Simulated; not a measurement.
# Ta(100) with 4 layers of random Ta-Rh, 2x2: scattering by chemical disorder

Wanted: resistance against the alloy's length, first Ta(100) with 4 layers of random Ta-Rh, 2x2.

Method: plane-wave DFT, PBE, PAW files; ballistic transport by layer matching (Landauer), zero bias; PAW set soft_1.

### 1. Set-up

The cell holds 56 atoms: 44 Ta and 12 Rh. Its edges and angles: a = 6.605 Å, b = 6.605 Å, c = 23.118 Å, α = 90.0°, β = 90.0°, γ = 90.0°. It derives from Ta. Regions: lead, 40 atoms (40 Ta); scattering region, 16 atoms (12 Rh and 4 Ta). The structure is stacked along c, and the current runs across the ab planes.

### 2. With 4 alloy layers

In 4 layers a share of 0.75 of the sites is given to Rh at random. The layers about the cell's end stay perfect and serve as the lead. Energies from -0.05 to 0.05 eV in steps of 0.05 eV are too few for the program's thermal sum, so it prints no conductance; for a metal the transmission near the Fermi level serves, at a fraction of the cost.

input.yaml reads:

```yaml
crystal:
  lattice:
    - [6.60512, 0.0, 0.0]
    - [0.0, 6.60512, 0.0]
    - [0.0, 0.0, 23.11792]
  atoms:
    - { symbol: Ta, position: [0.0, 0.0, 0.0357142857] }
    - { symbol: Ta, position: [0.0, 0.5, 0.0357142857] }
    - { symbol: Ta, position: [0.5, 0.0, 0.0357142857] }
    - { symbol: Ta, position: [0.5, 0.5, 0.0357142857] }
    - { symbol: Ta, position: [0.25, 0.25, 0.1071428571] }
    - { symbol: Ta, position: [0.25, 0.75, 0.1071428571] }
    - { symbol: Ta, position: [0.75, 0.25, 0.1071428571] }
    - { symbol: Ta, position: [0.75, 0.75, 0.1071428571] }
    - { symbol: Ta, position: [0.0, 0.0, 0.1785714286] }
    - { symbol: Ta, position: [0.0, 0.5, 0.1785714286] }
    - { symbol: Ta, position: [0.5, 0.0, 0.1785714286] }
    - { symbol: Ta, position: [0.5, 0.5, 0.1785714286] }
    - { symbol: Ta, position: [0.25, 0.25, 0.25] }
    - { symbol: Ta, position: [0.25, 0.75, 0.25] }
    - { symbol: Ta, position: [0.75, 0.25, 0.25] }
    - { symbol: Ta, position: [0.75, 0.75, 0.25] }
    - { symbol: Ta, position: [0.0, 0.0, 0.3214285714] }
    - { symbol: Ta, position: [0.0, 0.5, 0.3214285714] }
    - { symbol: Ta, position: [0.5, 0.0, 0.3214285714] }
    - { symbol: Ta, position: [0.5, 0.5, 0.3214285714] }
    - { symbol: Rh, position: [0.25, 0.25, 0.3928571429] }
    - { symbol: Ta, position: [0.25, 0.75, 0.3928571429] }
    - { symbol: Rh, position: [0.75, 0.25, 0.3928571429] }
    - { symbol: Rh, position: [0.75, 0.75, 0.3928571429] }
    - { symbol: Rh, position: [0.0, 0.0, 0.4642857143] }
    - { symbol: Ta, position: [0.0, 0.5, 0.4642857143] }
    - { symbol: Rh, position: [0.5, 0.0, 0.4642857143] }
    - { symbol: Rh, position: [0.5, 0.5, 0.4642857143] }
    - { symbol: Rh, position: [0.25, 0.25, 0.5357142857] }
    - { symbol: Rh, position: [0.25, 0.75, 0.5357142857] }
    - { symbol: Ta, position: [0.75, 0.25, 0.5357142857] }
    - { symbol: Rh, position: [0.75, 0.75, 0.5357142857] }
    - { symbol: Rh, position: [0.0, 0.0, 0.6071428571] }
    - { symbol: Rh, position: [0.0, 0.5, 0.6071428571] }
    - { symbol: Ta, position: [0.5, 0.0, 0.6071428571] }
    - { symbol: Rh, position: [0.5, 0.5, 0.6071428571] }
    - { symbol: Ta, position: [0.25, 0.25, 0.6785714286] }
    - { symbol: Ta, position: [0.25, 0.75, 0.6785714286] }
    - { symbol: Ta, position: [0.75, 0.25, 0.6785714286] }
    - { symbol: Ta, position: [0.75, 0.75, 0.6785714286] }
    - { symbol: Ta, position: [0.0, 0.0, 0.75] }
    - { symbol: Ta, position: [0.0, 0.5, 0.75] }
    - { symbol: Ta, position: [0.5, 0.0, 0.75] }
    - { symbol: Ta, position: [0.5, 0.5, 0.75] }
    - { symbol: Ta, position: [0.25, 0.25, 0.8214285714] }
    - { symbol: Ta, position: [0.25, 0.75, 0.8214285714] }
    - { symbol: Ta, position: [0.75, 0.25, 0.8214285714] }
    - { symbol: Ta, position: [0.75, 0.75, 0.8214285714] }
    - { symbol: Ta, position: [0.0, 0.0, 0.8928571429] }
    - { symbol: Ta, position: [0.0, 0.5, 0.8928571429] }
    - { symbol: Ta, position: [0.5, 0.0, 0.8928571429] }
    - { symbol: Ta, position: [0.5, 0.5, 0.8928571429] }
    - { symbol: Ta, position: [0.25, 0.25, 0.9642857143] }
    - { symbol: Ta, position: [0.25, 0.75, 0.9642857143] }
    - { symbol: Ta, position: [0.75, 0.25, 0.9642857143] }
    - { symbol: Ta, position: [0.75, 0.75, 0.9642857143] }
kpoints:
  mp_grid: { grid: [4, 4, 1] }
hamiltonian:
  xc: pbe
  pseudopotentials: { kind: paw, paw: { folder: soft_1 } }
scf:
  occupations: { method: fermi_dirac, width: 0.1 }
output:
  transmission: { leads: [[0, 4]], kmesh: [8, 8], e_range: [-0.05, 0.05], de: 0.05 }
  write_potential: true
  write_density: true
  volumetric_format: npy
```

Started as:

```sh
dft run input.yaml --threads 4 --pin off --max-ram 15360MiB --backend cpu --events-out ev --progress --plain --runs-dir out
```

Numbers of over 12 decimals in the logs are rounded to 6 here.

The program printed:

```text
Engine: dft, aarch64-unknown-linux-gnu
Pseudopotentials: kind: paw
Pseudopotential: Ta, paw, valence charge 13, recommended cutoff 420 eV (normal), soft_1/Ta.paw
Pseudopotential: Rh, paw, valence charge 17, recommended cutoff 420 eV (normal), soft_1/Rh.paw
Functional definition: PBE
  parameter kappa = 0.804
  parameter beta = 0.066725
  exchange = pbe_x(kappa = kappa, mu = beta*pi^2/3)
  correlation = pbe_c(beta = beta)
Crystal: 56 atoms, lattice volume = 1008.580 Å³
Basis set: ecut = 420 eV, 19677 PW (Γ)
Bands: 466, of which v1, the nominal top of the filled ones, is band 388 counted from 1 (387 counted from 0)
Symmetry: 4 space group operations
Space group: C2/m (ITA 12), of the structure as read, at distance tolerance 1.0e-4 Å
k-points: 7 of 16
Non-local potential: Ta, projectors of the file, l = 0: 3, l = 1: 2, l = 2: 2, l = 3: 1
Non-local potential: Rh, projectors of the file, l = 0: 3, l = 1: 2, l = 2: 2, l = 3: 1
PAW form: soft (Blöchl's): semilocal exchange-correlation on the pseudo side does not see the compensation charge
PAW one-centre angular grid: Ta, 590 points (default); XC on 64 Gauss nodes
PAW one-centre angular grid: Rh, 590 points (default); XC on 64 Gauss nodes
Initial density: superposition of atomic densities (chi_scale 0.1, normalization cell, long waves of neutral atoms (reshape's long-wave potential 19.18 eV rms, cloud 3.12 Å wide))
Initial wavefunctions: pseudopotential atomic-orbital guess
Functional: x = pbe(κ = 0.804, μ = 0.219515), c = pbe(β = 0.066725)
SCF iter   1: F=—  HF=-514289.905135 eV  |F-HF|=—  |Δ(HF+E_count)|=         —  Δρ=3.79e-1  dr2=2.73e4  ethr=3.10e-3  ⟨swp⟩=5.3  Hψ=10941  notcnv=0
preconditioner: auto → Kerker (q_TF=auto, 2.612 Å⁻¹)  [metal: Δε(μ)=0.011 eV  Ē_g=5.124 eV  σ=0.100 eV  W_gap=0.03  n_scr=294 (ndim 8)  ℏωp=21.2 eV  f_vac=0.000  D(μ)=55.46/eV (n_scr^D=554)]
SCF iter   2: F=—  HF=-513953.112860 eV  |F-HF|=—  |Δ(HF+E_count)|=    3.37e2  Δρ=1.44e-1  dr2=1.27e3  ethr=3.10e-3  ⟨swp⟩=12.7  Hψ=21995  notcnv=0  defer=3
SCF iter   3: F=—  HF=-513911.999845 eV  |F-HF|=—  |Δ(HF+E_count)|=    4.11e1  Δρ=4.87e-2  dr2=9.33e2  ethr=3.10e-3  ⟨swp⟩=5.0  Hψ=7792  notcnv=0  defer=105
SCF iter   4: F=—  HF=-513903.138190 eV  |F-HF|=—  |Δ(HF+E_count)|=    8.86e0  Δρ=4.31e-2  dr2=9.31e1  ethr=3.10e-3  ⟨swp⟩=9.9  Hψ=10731  notcnv=0  defer=76
SCF iter   5: F=—  HF=-513901.413832 eV  |F-HF|=—  |Δ(HF+E_count)|=    1.72e0  Δρ=2.62e-2  dr2=1.12e2  ethr=3.10e-3  ⟨swp⟩=3.0  Hψ=5174  notcnv=0  defer=94
SCF iter   6: F=—  HF=-513900.641651 eV  |F-HF|=—  |Δ(HF+E_count)|=   7.72e-1  Δρ=7.55e-3  dr2=9.74e0  ethr=3.10e-3  ⟨swp⟩=1.0  Hψ=3262  notcnv=0  defer=94
SCF iter   7: F=—  HF=-513900.558605 eV  |F-HF|=—  |Δ(HF+E_count)|=   8.30e-2  Δρ=3.40e-3  dr2=1.66e0  ethr=1.26e-3  ⟨swp⟩=1.0  Hψ=3167  notcnv=0  defer=95
SCF iter   8: F=—  HF=-513900.544263 eV  |F-HF|=—  |Δ(HF+E_count)|=   1.43e-2  Δρ=1.63e-3  dr2=3.36e-1  ethr=2.13e-4  ⟨swp⟩=1.0  Hψ=3167  notcnv=0  defer=95
SCF iter   9: F=—  HF=-513900.541483 eV  |F-HF|=—  |Δ(HF+E_count)|=   2.78e-3  Δρ=3.58e-4  dr2=8.83e-3  ethr=4.32e-5  ⟨swp⟩=1.1  Hψ=3332  notcnv=0  defer=92
SCF iter  10: F=—  HF=-513900.541359 eV  |F-HF|=—  |Δ(HF+E_count)|=   1.24e-4  Δρ=4.71e-5  dr2=1.92e-4  ethr=1.14e-6  ⟨swp⟩=1.6  Hψ=3259  notcnv=0  defer=88
SCF iter  11: F=—  HF=-513900.541383 eV  |F-HF|=—  |Δ(HF+E_count)|=   2.40e-5  Δρ=1.33e-5  dr2=9.78e-6  ethr=2.48e-8  ⟨swp⟩=2.4  Hψ=3884  notcnv=0  defer=87
SCF iter  12: F=—  HF=-513900.540797 eV  |F-HF|=—  |Δ(HF+E_count)|=   5.86e-4  Δρ=2.58e-6  dr2=9.20e-8  ethr=1.29e-11  ⟨swp⟩=13.6  Hψ=14909  notcnv=0
SCF iter  13: F=-513900.540797 eV  HF=-513900.540797 eV  |F-HF|=3.78e-9  |Δ(HF+E_count)|=   4.48e-9  Δρ=5.93e-7  dr2=5.11e-9  ethr=1.19e-11  ⟨swp⟩=1.0  Hψ=8157  notcnv=0
SCF 1 converged in 13 iterations: F = -513900.540797 eV  dr2 = 5.11e-9
  greatest PAW one-centre occupation: 1.000 electrons in one spin orbital (limit 2), on the Rh atom at site 35 (counted from 0), in its partial waves of l = 0
transmission: 90 of 882 steps passed
transmission: 180 of 882 steps passed
[...]
transmission: 882 of 882 steps passed
SCF converged after 13 iterations
Free energy (F): -513900.540797 eV
Harris-Foulkes:  -513900.540797 eV  (|F-HF|=3.78e-9)
Internal energy: -513898.153279 eV  (E = F + TS)
E sigma→0 (E₀):  -513899.347038 eV
Entropy (-TS):   -2.387519 eV (-42.634 meV/atom)
Fermi energy:    18.089463 eV
--- Per-component energies (eV) ---
  E_band       = -6735.226243
  E_kinetic    = 23663.472328
  E_local      = -55886.204118  (includes V_loc(G=0)·N_el)
  E_nonlocal   = 3101.905190
  E_hartree    = 21823.887570
  E_xc         = -16519.633628
  E_vxc        = -13269.045069  (∫ρ·V_xc dr)
  E_paw        = -408639.560482  (= ΣΔE_a)
  E_vpaw       = -7993.141131  (= ΣTr[D̂ρ^β])
  E_aug_tail   = 0.006042  (compensation charges beyond the density's cutoff)
  E_ewald      = -81442.026182
  E_smearing   = -2.387519  (= −TS)
  E_closure    = -0.000000  (closes the sum)
  Σ components = -513900.540797   (vs F -513900.540797, Δ=0.00e0)
--- Band table (eV; the first three rows and the last of 7) ---
  k-point 0: bands = [... 384 lower, 18.5577, 18.6224, 18.6578, 18.6801, 18.6956, 18.6963, 18.7048, 18.7762, ... 74 higher]
  k-point 1: bands = [... 384 lower, 18.2246, 18.2678, 18.2891, 18.3211, 18.3506, 18.3760, 18.3870, 18.4182, ... 74 higher]
  k-point 2: bands = [... 384 lower, 17.9349, 17.9617, 18.0098, 18.0161, 18.0474, 18.0651, 18.0856, 18.1179, ... 74 higher]
  k-point 6: bands = [... 384 lower, 17.4739, 17.5269, 17.5824, 17.5980, 17.6630, 17.6923, 17.7002, 17.7348, ... 74 higher]
--- Transmission ---
  basis      : 377 plane waves across, 42 finite elements along
  points     : 21, standing for a mesh of 8 x 8
  energies   : 3 from -0.050000 to 0.050000 eV about the Fermi level, 0.050000 eV apart; the leads are filled to 0.000000 eV, and channels, transmission and decay are at 0.000000 eV
  crystal 0  : Ta4, at the sites [0, 4], period 1.6513 Å, over 16.51 Å; its Hamiltonian steps by up to 14.2 meV
    offset         : up to 0.0000 Å between an atom of the period and one for which it stands
    channels       : 1.048438e1 a spin
    conductance    : none, the energies end too early or step too widely for 300 K: set another output.transmission.e_range or a lower de, or, where they end at an eighth of basis.ecutwfc, a higher one
  junction   : crystal 0 to crystal 0, 0.70 to 22.16 Å
    transmission   : 3.250499e0 a spin
    conductance    : none, the energies end too early or step too widely for 300 K: set another output.transmission.e_range or a lower de, or, where they end at an eighth of basis.ecutwfc, a higher one
```

The job ended after 9.1 min (4 threads of Arm Neoverse V2, shared host; peak memory 8.8 GiB; 30 min of CPU time).

This step gave:

| Quantity | Value |
| --- | --- |
| free energy | -513900.5408 eV |
| energy at zero smearing | -513899.3470 eV |
| Fermi energy | 18.09 eV |
| cell area | 43.63 Å² |
| transmission per spin nearest the Fermi level | 3.250 |
| open channels per spin nearest the Fermi level | 10.48 |
| step of the lead's potential | 14.2 meV |

Per spin. The transmission, zone mean by energy, zero at the Fermi level:

```tsv
energy (eV)	transmission, zone mean
-0.0500	3.29
0.0000	3.25
0.0500	3.20
```

Per spin. Table of open channels, zone mean, lead by energy, zero at the Fermi level:

```tsv
energy (eV)	open channels, zone mean, lead
-0.0500	10.3
0.0000	10.5
0.0500	10.2
```

Transmission over k1 and k2. At 0.0000 eV from the Fermi level.

Ten even steps from '0' (1.68) to '9' (4.54):
```
20055522
10697892
55989985
45799975
55899895
12987960
22255500
12154512
```
Columns: k1 (b1) from -0.5 to 0.375; rows upwards: k2 (b2) from -0.5 to 0.375.

Open channels over k1 and k2. At 0.0000 eV from the Fermi level.

Ten even steps from '0' (4.0) to '9' (14.0):
```
20588850
45999995
68977798
68977798
68977798
45999995
20588850
02466642
```
Columns: k1 (b1) from -0.5 to 0.375; rows upwards: k2 (b2) from -0.5 to 0.375.

Over the solved energies the transmission per spin lies between 3.20 and 3.29, out of 10.3 channels of the lead on average (up to 10.5).

### 3. With 8 alloy layers

In 8 layers a share of 0.75 of the sites is given to Rh at random. A fresh draw is used; the growth of the resistance with length is what counts.

System of this step: Ta(100) with 8 layers of random Ta-Rh, 2x2. The cell holds 72 atoms: 48 Ta and 24 Rh. Its edges and angles: a = 6.605 Å, b = 6.605 Å, c = 29.723 Å, α = 90.0°, β = 90.0°, γ = 90.0°. It derives from Ta. Regions: lead, 40 atoms (40 Ta); scattering region, 32 atoms (8 Ta and 24 Rh). The structure is stacked along c, and the current runs across the ab planes.

input.yaml reads:

```yaml
crystal:
  lattice:
    - [6.60512, 0.0, 0.0]
    - [0.0, 6.60512, 0.0]
    - [0.0, 0.0, 29.72304]
  atoms:
    - { symbol: Ta, position: [0.0, 0.0, 0.0277777778] }
    - { symbol: Ta, position: [0.0, 0.5, 0.0277777778] }
    - { symbol: Ta, position: [0.5, 0.0, 0.0277777778] }
    - { symbol: Ta, position: [0.5, 0.5, 0.0277777778] }
    - { symbol: Ta, position: [0.25, 0.25, 0.0833333333] }
    - { symbol: Ta, position: [0.25, 0.75, 0.0833333333] }
    - { symbol: Ta, position: [0.75, 0.25, 0.0833333333] }
    - { symbol: Ta, position: [0.75, 0.75, 0.0833333333] }
    - { symbol: Ta, position: [0.0, 0.0, 0.1388888889] }
    - { symbol: Ta, position: [0.0, 0.5, 0.1388888889] }
    - { symbol: Ta, position: [0.5, 0.0, 0.1388888889] }
    - { symbol: Ta, position: [0.5, 0.5, 0.1388888889] }
    - { symbol: Ta, position: [0.25, 0.25, 0.1944444444] }
    - { symbol: Ta, position: [0.25, 0.75, 0.1944444444] }
    - { symbol: Ta, position: [0.75, 0.25, 0.1944444444] }
    - { symbol: Ta, position: [0.75, 0.75, 0.1944444444] }
    - { symbol: Ta, position: [0.0, 0.0, 0.25] }
    - { symbol: Ta, position: [0.0, 0.5, 0.25] }
    - { symbol: Ta, position: [0.5, 0.0, 0.25] }
    - { symbol: Ta, position: [0.5, 0.5, 0.25] }
    - { symbol: Ta, position: [0.25, 0.25, 0.3055555556] }
    - { symbol: Rh, position: [0.25, 0.75, 0.3055555556] }
    - { symbol: Rh, position: [0.75, 0.25, 0.3055555556] }
    - { symbol: Rh, position: [0.75, 0.75, 0.3055555556] }
    - { symbol: Rh, position: [0.0, 0.0, 0.3611111111] }
    - { symbol: Rh, position: [0.0, 0.5, 0.3611111111] }
    - { symbol: Rh, position: [0.5, 0.0, 0.3611111111] }
    - { symbol: Ta, position: [0.5, 0.5, 0.3611111111] }
    - { symbol: Rh, position: [0.25, 0.25, 0.4166666667] }
    - { symbol: Rh, position: [0.25, 0.75, 0.4166666667] }
    - { symbol: Rh, position: [0.75, 0.25, 0.4166666667] }
    - { symbol: Ta, position: [0.75, 0.75, 0.4166666667] }
    - { symbol: Rh, position: [0.0, 0.0, 0.4722222222] }
    - { symbol: Rh, position: [0.0, 0.5, 0.4722222222] }
    - { symbol: Ta, position: [0.5, 0.0, 0.4722222222] }
    - { symbol: Rh, position: [0.5, 0.5, 0.4722222222] }
    - { symbol: Rh, position: [0.25, 0.25, 0.5277777778] }
    - { symbol: Rh, position: [0.25, 0.75, 0.5277777778] }
    - { symbol: Rh, position: [0.75, 0.25, 0.5277777778] }
    - { symbol: Rh, position: [0.75, 0.75, 0.5277777778] }
    - { symbol: Ta, position: [0.0, 0.0, 0.5833333333] }
    - { symbol: Rh, position: [0.0, 0.5, 0.5833333333] }
    - { symbol: Ta, position: [0.5, 0.0, 0.5833333333] }
    - { symbol: Rh, position: [0.5, 0.5, 0.5833333333] }
    - { symbol: Rh, position: [0.25, 0.25, 0.6388888889] }
    - { symbol: Rh, position: [0.25, 0.75, 0.6388888889] }
    - { symbol: Rh, position: [0.75, 0.25, 0.6388888889] }
    - { symbol: Rh, position: [0.75, 0.75, 0.6388888889] }
    - { symbol: Rh, position: [0.0, 0.0, 0.6944444444] }
    - { symbol: Rh, position: [0.0, 0.5, 0.6944444444] }
    - { symbol: Ta, position: [0.5, 0.0, 0.6944444444] }
    - { symbol: Ta, position: [0.5, 0.5, 0.6944444444] }
    - { symbol: Ta, position: [0.25, 0.25, 0.75] }
    - { symbol: Ta, position: [0.25, 0.75, 0.75] }
    - { symbol: Ta, position: [0.75, 0.25, 0.75] }
    - { symbol: Ta, position: [0.75, 0.75, 0.75] }
    - { symbol: Ta, position: [0.0, 0.0, 0.8055555556] }
    - { symbol: Ta, position: [0.0, 0.5, 0.8055555556] }
    - { symbol: Ta, position: [0.5, 0.0, 0.8055555556] }
    - { symbol: Ta, position: [0.5, 0.5, 0.8055555556] }
    - { symbol: Ta, position: [0.25, 0.25, 0.8611111111] }
    - { symbol: Ta, position: [0.25, 0.75, 0.8611111111] }
    - { symbol: Ta, position: [0.75, 0.25, 0.8611111111] }
    - { symbol: Ta, position: [0.75, 0.75, 0.8611111111] }
    - { symbol: Ta, position: [0.0, 0.0, 0.9166666667] }
    - { symbol: Ta, position: [0.0, 0.5, 0.9166666667] }
    - { symbol: Ta, position: [0.5, 0.0, 0.9166666667] }
    - { symbol: Ta, position: [0.5, 0.5, 0.9166666667] }
    - { symbol: Ta, position: [0.25, 0.25, 0.9722222222] }
    - { symbol: Ta, position: [0.25, 0.75, 0.9722222222] }
    - { symbol: Ta, position: [0.75, 0.25, 0.9722222222] }
    - { symbol: Ta, position: [0.75, 0.75, 0.9722222222] }
kpoints:
  mp_grid: { grid: [4, 4, 1] }
hamiltonian:
  xc: pbe
  pseudopotentials: { kind: paw, paw: { folder: soft_1 } }
scf:
  occupations: { method: fermi_dirac, width: 0.1 }
output:
  transmission: { leads: [[0, 4]], kmesh: [8, 8], e_range: [-0.05, 0.05], de: 0.05 }
  write_potential: true
  write_density: true
  volumetric_format: npy
```

The program printed:

```text
[...]
Crystal: 72 atoms, lattice volume = 1296.745 Å³
Basis set: ecut = 420 eV, 25307 PW (Γ)
Bands: 620, of which v1, the nominal top of the filled ones, is band 516 counted from 1 (515 counted from 0)
Symmetry: 1 space group operations
[...]
k-points: 10 of 16 (time reversal used)
[...]
SCF iter   1: F=—  HF=-630897.689726 eV  |F-HF|=—  |Δ(HF+E_count)|=         —  Δρ=3.82e-1  dr2=5.00e4  ethr=3.10e-3  ⟨swp⟩=5.0  Hψ=20072  notcnv=0
[...]
SCF iter  13: F=-630466.249920 eV  HF=-630466.249920 eV  |F-HF|=6.25e-8  |Δ(HF+E_count)|=   1.53e-8  Δρ=1.25e-6  dr2=6.77e-8  ethr=9.69e-12  ⟨swp⟩=10.9  Hψ=19485  notcnv=0
SCF 1 converged in 13 iterations: F = -630466.249920 eV  dr2 = 6.77e-8
[...]
transmission: 189 of 1836 steps passed
transmission: 369 of 1836 steps passed
[...]
transmission: 1836 of 1836 steps passed
SCF converged after 13 iterations
Free energy (F): -630466.249920 eV
[...]
Internal energy: -630463.028137 eV  (E = F + TS)
E sigma→0 (E₀):  -630464.639029 eV
Entropy (-TS):   -3.221783 eV (-44.747 meV/atom)
Fermi energy:    17.758405 eV
[...]
--- Band table (eV; the first three rows and the last of 10) ---
  k-point 0: bands = [... 512 lower, 18.1282, 18.1820, 18.1877, 18.2060, 18.2229, 18.2838, 18.3250, 18.3373, ... 100 higher]
  k-point 1: bands = [... 512 lower, 17.8924, 17.9046, 17.9410, 17.9588, 17.9657, 17.9898, 18.0196, 18.0427, ... 100 higher]
  k-point 2: bands = [... 512 lower, 17.6589, 17.6794, 17.7005, 17.7209, 17.7403, 17.7500, 17.7630, 17.7770, ... 100 higher]
  k-point 9: bands = [... 512 lower, 17.3869, 17.3938, 17.4089, 17.4171, 17.4300, 17.4397, 17.4451, 17.4704, ... 100 higher]
--- Transmission ---
  basis      : 377 plane waves across, 54 finite elements along
  points     : 34, standing for a mesh of 8 x 8
[...]
channels       : 1.048438e1 a spin
[...]
junction   : crystal 0 to crystal 0, 0.70 to 28.77 Å
    transmission   : 2.046482e0 a spin
[...]
```

Elapsed: 24 min, on 4 threads; peak memory 9 GiB.

This step gave:

```
free energy                                   : -630466.2499 eV
energy at zero smearing                       : -630464.6390 eV
Fermi energy                                  : 17.76 eV
transmission per spin nearest the Fermi level : 2.046
step of the lead's potential                  : 14.6 meV
```

Per spin. The transmission, zone mean by energy, zero at the Fermi level:

```tsv
energy (eV)	transmission, zone mean
-0.0500	2.08
0.0000	2.05
0.0500	2.04
```

Over the solved energies the transmission per spin lies between 2.04 and 2.08, out of 10.3 channels of the lead on average (up to 10.5).

(Part 1 of 2 ends here.)

[Logs are printed without paths, hosts, clocks, repeated set-up lines and the standing remarks that a program may print on its own settings, such as how far it seeks lower states.]

[Hosts, paths, dates, database ids (printed as entryN), source tags and the programs' standing remarks are cut or masked in the printed files.]
